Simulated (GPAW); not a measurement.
**ZrSe2 (1T monolayer): sheet polarisability**

Wanted: the sheet polarisability of ZrSe2 (1T monolayer), with cost.

Calculated with GPAW 26.7.0; LDA and many-body steps on it, plane waves.

Most raw output is cut from this account.

## Step 1: Starting point

The cell holds 3 atoms: 1 Zr and 2 Se. Its edges and angles: a = 3.711 Å, b = 3.711 Å, c = 14.500 Å, α = 90.0°, β = 90.0°, γ = 120.0°. Vacuum lies along c.

Coordinates:

```cif
data_structure
_symmetry_space_group_name_H-M 'P 1'
_symmetry_Int_Tables_number 1
_cell_length_a 3.7110
_cell_length_b 3.7110
_cell_length_c 14.5000
_cell_angle_alpha 90.000
_cell_angle_beta 90.000
_cell_angle_gamma 120.000
_cell_volume 172.94
loop_
_atom_site_label
_atom_site_type_symbol
_atom_site_fract_x
_atom_site_fract_y
_atom_site_fract_z
_atom_site_occupancy
Zr1 Zr 0.00000 0.00000 0.50000 1
Se2 Se 0.33333 0.66667 0.60771 1
Se3 Se 0.66667 0.33333 0.39229 1
```

The structure was relaxed with LDA. The runs that relaxed it are not among those shown.

## Step 2: Empty states on the mesh, 15×15×1 mesh, 229 bands

This step: GPAW 26.7.0; DFT, LDA, plane waves, PAW.

The sums over transitions need many empty states on a uniform mesh; this step solves for them.

Input file run.py:

```python
import json
import numpy as np
from gpaw.mpi import world
from gpaw import GPAW

calc = GPAW('gs.gpw').fixed_density(kpts={'size': (15, 15, 1), 'gamma': True},
    nbands=267,
    convergence={'bands': 229},
    txt='nscf.txt')
calc.write('full.gpw', mode='all')
res = {}
kpts = calc.get_ibz_k_points()
res['kpts'] = kpts
res['eigenvalues'] = [calc.get_eigenvalues(kpt=k) for k in range(len(kpts))]
res['n_electrons'] = calc.get_number_of_electrons()

if world.rank == 0:
    with open('result.json', 'w') as f:
        json.dump(res, f, default=lambda x: x.tolist())
```

Run with:

```
$ mpirun -n 4 gpaw python run.py
```

Run time: 4.5 min. Hardware: 4 MPI ranks of Arm Neoverse V1, shared host; peak memory 1.4 GiB; 18 min of CPU time.

This step gave:

```
gap                                                           : 0.3018 eV
k of the valence top                                          : 0, 0, 0
k of the conduction bottom                                    : 0.4667, 0, 0
least direct gap                                              : 1.011 eV
k points computed                                             : 27
lowest point of the top converged band, above the valence top : 64.6562 eV
```

On this mesh the gap is 0.302 eV.

## Step 3: RPA response

The response function is computed on a frequency grid, with local fields up to the given cutoff.

This step: linear response, RPA, on LDA, plane waves, PAW.

Input file run.py:

```python
import json
import numpy as np
from gpaw.mpi import world
from gpaw.response.df import DielectricFunction

df = DielectricFunction('full.gpw',
    ecut=50,
    nbands=229,
    eta=0.2,
    frequencies={'type': 'nonlinear', 'domega0': 0.05, 'omega2': 10.0},
    intraband=False,
    truncation='2D',
    txt='df.txt')
res = {'optical': {}, 'eels': []}
for d in 'x':
    y0, y = df.get_polarizability(direction=d, xc='RPA', filename=None)
    res['optical'][d] = [y0.real, y0.imag, y.real, y.imag]
res['w'] = df.get_frequencies()
for q_c in [[0.0666666667, 0, 0], [0.2, 0, 0], [0.4666666667, 0, 0], [0.8, 0, 0], [1.2, 0, 0]]:
    res['eels'].append(df.get_eels_spectrum(q_c=q_c, xc='RPA', filename=None))

if world.rank == 0:
    with open('result.json', 'w') as f:
        json.dump(res, f, default=lambda x: x.tolist())
```

Run with:

```
$ mpirun -n 4 gpaw python run.py
```

Elapsed: 3.2 min, on 4 MPI ranks; peak memory 2.6 GiB.

This step gave:

```yaml
static_polarisability_of_the_sheet_a: 7.793
the_same_without_local_fields: 8.437
```

The static value is 7.79.

The Im polarisability of the sheet has structure finer than the step of the table below, so its rows give means over 1 eV, whole bins alone (the curve runs from 0 to 39.8 eV). Peaks (eV: height): xx, no local fields 1.6: 11.3, 4.6: 5.15; xx, local fields 1.6: 10.1, 4.6: 4.71.

RPA, broadening 0.2 eV. Im polarisability of the sheet against photon energy; means over each step:

| photon energy (eV) | xx, no local fields (Å) | xx, local fields (Å) |
| --- | --- | --- |
| 1 | 4.42 | 3.90 |
| 2 | 7.71 | 7.39 |
| 3 | 2.23 | 2.22 |
| 4 | 3.40 | 3.18 |
| 5 | 4.89 | 4.50 |
| 6 | 3.88 | 3.77 |
| 7 | 2.20 | 2.14 |
| 8 | 1.89 | 1.74 |
| 9 | 1.91 | 1.68 |
| 10 | 1.54 | 1.25 |
| 11 | 1.23 | 0.874 |
| 12 | 1.15 | 0.841 |
| 13 | 0.961 | 0.790 |
| 14 | 0.659 | 0.591 |
| 15 | 0.564 | 0.608 |
| 16 | 0.306 | 0.378 |
| 17 | 0.259 | 0.305 |
| 18 | 0.192 | 0.268 |
| 19 | 0.152 | 0.219 |
| 20 | 0.127 | 0.183 |
| 21 | 0.115 | 0.171 |
| 22 | 0.102 | 0.149 |
| 23 | 0.0853 | 0.132 |
| 24 | 0.0680 | 0.113 |
| 25 | 0.0601 | 0.101 |
| 26 | 0.0577 | 0.0905 |
| 27 | 0.0795 | 0.0912 |
| 28 | 0.245 | 0.100 |
| 29 | 0.384 | 0.109 |
| 30 | 0.578 | 0.123 |
| 31 | 0.297 | 0.174 |
| 32 | 0.250 | 0.148 |
| 33 | 0.125 | 0.163 |
| 34 | 0.0809 | 0.168 |
| 35 | 0.0665 | 0.142 |
| 36 | 0.0565 | 0.105 |
| 37 | 0.0648 | 0.0839 |
| 38 | 0.0557 | 0.0880 |
| 39 | 0.0377 | 0.0979 |

## Step 4: RPA response, local-field cutoff (15×15×1 mesh, 229 bands, screening to 100 eV, broadening 0.2 eV)

Edit run.py of step 3 so:

```diff
@@ -6,3 +6,3 @@
 df = DielectricFunction('full.gpw',
-    ecut=50,
+    ecut=100,
     nbands=229,
@@ -18,3 +18,3 @@
 res['w'] = df.get_frequencies()
-for q_c in [[0.0666666667, 0, 0], [0.2, 0, 0], [0.4666666667, 0, 0], [0.8, 0, 0], [1.2, 0, 0]]:
+for q_c in [[0.4666666667, 0, 0]]:
     res['eels'].append(df.get_eels_spectrum(q_c=q_c, xc='RPA', filename=None))
```

Run with:

```
$ mpirun -n 4 gpaw python run.py
```

Run time: 2.4 min. Hardware: 4 MPI ranks; peak memory 11 GiB; 9.7 min of CPU time.

Numbers from this step:

- static polarisability of the sheet (Å): 7.712
- the same without local fields: 8.437

The static value is 7.71.

The Im polarisability of the sheet has structure finer than the step of the table below, so its rows give means over 1 eV, whole bins alone (the curve runs from 0 to 39.8 eV). Peaks (eV: height): xx, no local fields 1.6: 11.3, 4.6: 5.15; xx, local fields 1.6: 10.1, 4.8: 4.33.

RPA, broadening 0.2 eV. Im polarisability of the sheet against photon energy; means over each step:

| photon energy (eV) | xx, no local fields (Å) | xx, local fields (Å) |
| --- | --- | --- |
| 1 | 4.42 | 3.87 |
| 2 | 7.71 | 7.43 |
| 3 | 2.23 | 2.21 |
| 4 | 3.40 | 2.96 |
| 5 | 4.89 | 4.17 |
| 6 | 3.88 | 3.69 |
| 7 | 2.20 | 2.15 |
| 8 | 1.89 | 1.74 |
| 9 | 1.91 | 1.70 |
| 10 | 1.54 | 1.29 |
| 11 | 1.23 | 0.889 |
| 12 | 1.15 | 0.842 |
| 13 | 0.961 | 0.800 |
| 14 | 0.659 | 0.601 |
| 15 | 0.564 | 0.615 |
| 16 | 0.306 | 0.385 |
| 17 | 0.259 | 0.307 |
| 18 | 0.192 | 0.270 |
| 19 | 0.152 | 0.221 |
| 20 | 0.127 | 0.184 |
| 21 | 0.115 | 0.173 |
| 22 | 0.102 | 0.150 |
| 23 | 0.0853 | 0.132 |
| 24 | 0.0680 | 0.113 |
| 25 | 0.0601 | 0.101 |
| 26 | 0.0577 | 0.0902 |
| 27 | 0.0795 | 0.0897 |
| 28 | 0.245 | 0.0950 |
| 29 | 0.384 | 0.102 |
| 30 | 0.578 | 0.108 |
| 31 | 0.297 | 0.169 |
| 32 | 0.250 | 0.160 |
| 33 | 0.125 | 0.153 |
| 34 | 0.0809 | 0.167 |
| 35 | 0.0665 | 0.143 |
| 36 | 0.0565 | 0.106 |
| 37 | 0.0648 | 0.0829 |
| 38 | 0.0557 | 0.0844 |
| 39 | 0.0377 | 0.0963 |

## Step 5: RPA response, fewer bands (15×15×1 mesh, 14 bands, screening to 50 eV, broadening 0.2 eV)

Edit run.py of step 4 so:

```diff
@@ -6,4 +6,4 @@
 df = DielectricFunction('full.gpw',
-    ecut=100,
-    nbands=229,
+    ecut=50,
+    nbands=14,
     eta=0.2,
@@ -18,3 +18,3 @@
 res['w'] = df.get_frequencies()
-for q_c in [[0.4666666667, 0, 0]]:
+for q_c in []:
     res['eels'].append(df.get_eels_spectrum(q_c=q_c, xc='RPA', filename=None))
```

Run with:

```
$ mpirun -n 4 gpaw python run.py
```

The job ended after 6.4 s (4 MPI ranks; peak memory 1.8 GiB; 25 s of CPU time).

This step gave:

```
static polarisability of the sheet (Å) : 5.843
the same without local fields          : 6.258
```

## Step 6: RPA response, scissors (15×15×1 mesh, 229 bands, screening to 50 eV, broadening 0.2 eV)

Edit run.py of step 5 so:

```diff
@@ -7,3 +7,3 @@
     ecut=50,
-    nbands=14,
+    nbands=229,
     eta=0.2,
@@ -12,2 +12,3 @@
     truncation='2D',
+    eshift=1.5,
     txt='df.txt')
```

Run with:

```
$ mpirun -n 4 gpaw python run.py
```

Run time: 24 s. Hardware: 4 MPI ranks; peak memory 2.4 GiB.

Numbers from this step:

- static polarisability of the sheet (Å): 4.816
- the same without local fields: 5.144

The static value is 4.82.

## Step 7: RPA response, no empty band (15×15×1 mesh, 12 bands, screening to 30 eV, broadening 0.2 eV)

Edit run.py of step 6 so:

```diff
@@ -6,4 +6,4 @@
 df = DielectricFunction('full.gpw',
-    ecut=50,
-    nbands=229,
+    ecut=30,
+    nbands=12,
     eta=0.2,
@@ -12,3 +12,2 @@
     truncation='2D',
-    eshift=1.5,
     txt='df.txt')
```

Run with:

```
$ mpirun -n 4 gpaw python run.py
```

It took 5.2 s on 4 MPI ranks; peak memory 1.2 GiB.

This step gave:

```yaml
static_polarisability_of_the_sheet_a: 0
the_same_without_local_fields: 0
```

The run ended normally, though the input holds a fault or crude settings.

The fault put into this input: no empty band.

## Step 8: The runs together

Times are wall times on 4 MPI ranks of Arm Neoverse V1, shared host, good to a factor of about two.

The polarisability of a sheet is α = (ε − 1) L / 4π, with L the height of the cell, and does not depend on L.

| run | static polarisability (Å) | without local fields | time |
| --- | --- | --- | --- |
| RPA response | 7.79 | 8.44 | 3.2 min |
| RPA response, local-field cutoff (15×15×1 mesh, 229 bands, screening to 100 eV, broadening 0.2 eV) | 7.71 | 8.44 | 2.4 min |
| RPA response, fewer bands (15×15×1 mesh, 14 bands, screening to 50 eV, broadening 0.2 eV) | 5.84 | 6.26 | 6.4 s |
| RPA response, scissors (15×15×1 mesh, 229 bands, screening to 50 eV, broadening 0.2 eV) | 4.82 | 5.14 | 24 s |

## Step 9: What came out

```json
{
 "RPA response": "static polarisability (Å) 7.79",
 "RPA response, local-field cutoff (15×15×1 mesh, 229 bands, screening to 100 eV, broadening 0.2 eV)": "static polarisability (Å) 7.71",
 "RPA response, fewer bands (15×15×1 mesh, 14 bands, screening to 50 eV, broadening 0.2 eV)": "static polarisability (Å) 5.84",
 "RPA response, scissors (15×15×1 mesh, 229 bands, screening to 50 eV, broadening 0.2 eV)": "static polarisability (Å) 4.82"
}
```

What this shows: In the optical limit the electronic static polarisability (Å) is 7.79, against 8.44 without local fields. RPA response, local-field cutoff (15×15×1 mesh, 229 bands, screening to 100 eV, broadening 0.2 eV): static polarisability (Å) = 7.71. RPA response, fewer bands (15×15×1 mesh, 14 bands, screening to 50 eV, broadening 0.2 eV): static polarisability (Å) = 5.84. RPA response, scissors (15×15×1 mesh, 229 bands, screening to 50 eV, broadening 0.2 eV): static polarisability (Å) = 4.82. ε(0) converges slowly with a Γ-centred mesh, and this one is not shown settled. Unless a shift is named, the levels are those of the density functional, and only a kernel with a long-range part can bind an exciton.

[Paths, hosts, dates, memory and timing lines, banners, echoed tables and standing remarks are left out of the program output.]

[Logs are printed without paths, hosts, clocks, repeated set-up lines and the standing remarks that a program may print on its own settings, such as how far it seeks lower states.]

[Runs of the session that timed out or met a known fault of the program may be left out.]

[Hosts, paths, dates, database ids (printed as entryN), source tags and the programs' standing remarks are cut or masked in the printed files.]
